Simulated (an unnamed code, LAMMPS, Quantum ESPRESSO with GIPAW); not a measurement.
# From local structure to NMR parameters in Si9Al2Ca2O11N8

The model is a silicon aluminium oxynitride glass of 32 atoms, Si9Al2Ca2O11N8, relaxed by DFT.

```
atom       surroundings                                   further  mean bond (Å)  bridge angle (°)
 Si1              SiNO3  next 1 Al, 4 Si (an anion bridges three)          1.684               131
 Si2             SiN2O2  next 1 Al, 4 Si (an anion bridges three)          1.714               129
 Si3              SiN3O  next 2 Al, 4 Si (an anion bridges three)          1.723               119
 Si4              SiNO3  next 2 Al, 4 Si (an anion bridges three)          1.696               132
 Si5             SiN2O2  next 1 Al, 4 Si (an anion bridges three)          1.709               134
 Si6              SiN3O        next 6 Si (an anion bridges three)          1.749                 -
 Si7             SiN2O2  next 1 Al, 5 Si (an anion bridges three)          1.722               133
 Si8             SiN2O2  next 1 Al, 5 Si (an anion bridges three)          1.688               114
 Si9              SiN3O  next 1 Al, 6 Si (an anion bridges three)          1.731               114
 O14   bridging Al-O-Si                                 near 1 Ca          1.697               121
 O15   bridging Si-O-Si                                 near 1 Ca          1.714               143
 O16  non-bridging Si-O                                 near 1 Ca          1.598                 -
 O17   bridging Si-O-Si                                 near 1 Ca          1.694               113
 O18   bridging Si-O-Si                                         -          1.640               114
 O19    O on 3 (AlAlSi)                                         -          1.860                 -
 O20   bridging Al-O-Si                                         -          1.664               137
 O21   bridging Si-O-Si                                 near 1 Ca          1.697               122
 O22  non-bridging Si-O                                 near 2 Ca          1.617                 -
 O23   bridging Si-O-Si                                 near 1 Ca          1.702               134
 O24   bridging Si-O-Si                                 near 1 Ca          1.702               133
```

Estimate the calculated NMR parameters of the sites listed (PBE; shieldings by GIPAW, field gradients by a separate PAW run).

σ_iso holds no macroscopic shape term. C_Q is for 17O.

```
atom  σ_iso (ppm)  span (ppm)  C_Q (MHz)   η_Q
 Si1        397.7        81.4          -     -
 Si2        391.5       117.0          -     -
 Si3        374.3       130.2          -     -
 Si4        400.9        42.7          -     -
 Si5        393.3       119.5          -     -
 Si6        380.4        63.0          -     -
 Si7        382.2        80.6          -     -
 Si8        380.8        44.7          -     -
 Si9        377.5        35.3          -     -
 O14        139.7        58.4      -2.93  0.84
 O15        141.2        78.7      -6.44  0.31
 O16         48.2       125.3      -2.79  0.22
 O17        143.5        42.6       4.07  0.90
 O18        168.3        37.8       4.09  0.95
 O19        165.0        72.4       4.23  0.98
 O20        170.4        46.6      -4.95  0.04
 O21        154.2        38.0      -5.91  0.80
 O22         38.7        96.6      -3.12  0.62
 O23        149.3        24.7      -5.78  0.33
 O24        114.5        63.7      -5.75  0.66
```

Non-bridging oxygens have smaller couplings than bridging ones (mean P_Q 3.1 against 5.3 MHz), as their bonds to the modifiers are more ionic. Al-O-Si bridges have a mean P_Q of 4.1 MHz and Si-O-Si bridges 5.7 MHz, the drop that parts them in ¹⁷O MQMAS. The shares of structural units belong to this one small cell, cooled at 20 K/ps, and are not those of a real glass. In tests on four oxide crystals this set-up gave field gradients 4 to 9 % above those of a second PAW code at oxygen, and 6 % below at Al in corundum. Semilocal functionals place the empty d states of Ca too low, which deshields neighbouring O and F too much. The k mesh (2×2×2, shifted) is coarse and was not converged for this cell.

Measured cost of this study's runs, whether or not they are used above (PBE, Ca2Al2Si9N8O11, 32 atoms, k-mesh 2×2×2), on shared hosts:

| program | run | cutoff | hardware | wall time |
| --- | --- | --- | --- | --- |
| unnamed code | SCF and fields at the nuclei | 420 eV | 4 threads of Arm Neoverse V1 | 13 s |

Each time is that of one step. Some steps read the files of earlier runs, which need not all be listed here.

[Logs are printed without paths, hosts, clocks, repeated set-up lines and the standing remarks that a program may print on its own settings, such as how far it seeks lower states.]

[Hosts, paths, dates, database ids (printed as entryN), source tags and the programs' standing remarks are cut or masked in the printed files.]

[Where a shifted k mesh is named, it is that of the shielding runs; field gradients and relaxations by the unnamed code can have run on the unshifted mesh.]

[This study's Quantum ESPRESSO runs used a patched development version (8.0dev).]
